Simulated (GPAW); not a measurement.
Planning a run of GPAW 26.7.0 on WS2 (2H monolayer). The input:

```python
import json
import numpy as np
from gpaw.mpi import world
from gpaw.response.g0w0 import G0W0

gw = G0W0('full.gpw',
    filename='gw',
    kpts=[0, 9],
    bands=(11, 15),
    ecut=100.0,
    truncation='2D',
    integrate_gamma='sphere',
    q0_correction=True,
    frequencies={'type': 'nonlinear', 'domega0': 0.15, 'omega2': 15.0},
    eta=0.1,
    nblocksmax=True,
    ecut_extrapolation=True)
gw.calculate()
res = {mode: {k: v for k, v in r.items() if k != 'sigma_eskwn'}
       for mode, r in gw.all_results.items()}

if world.rank == 0:
    with open('result.json', 'w') as f:
        json.dump(res, f, default=lambda x: x.tolist())
```

```sh
mpirun -n 16 gpaw python run.py
```

The stored states that it reads are on a 12×12×1 mesh. The cell holds 3 atoms: 1 W and 2 S. Cell: a = 3.122 Å, b = 3.122 Å, c = 14.500 Å, α = 90.0°, β = 90.0°, γ = 120.0°. Vacuum lies along c.

Question: Estimate wall time and host memory on 16 MPI ranks of Arm Neoverse V1, shared host.

It took 10 min; on shared hardware allow 5.2 min to 21 min. Peak host memory was 6.3 GiB.

The screening grows as filled bands × empty bands × pairs of k points, times the square of the screening basis for the matrix.

[Paths, hosts, dates, memory and timing lines, banners, echoed tables and standing remarks are left out of the program output.]

[Logs are printed without paths, hosts, clocks, repeated set-up lines and the standing remarks that a program may print on its own settings, such as how far it seeks lower states.]

[Runs of the session that timed out or met a known fault of the program may be left out.]

[Hosts, paths, dates, database ids (printed as entryN), source tags and the programs' standing remarks are cut or masked in the printed files.]
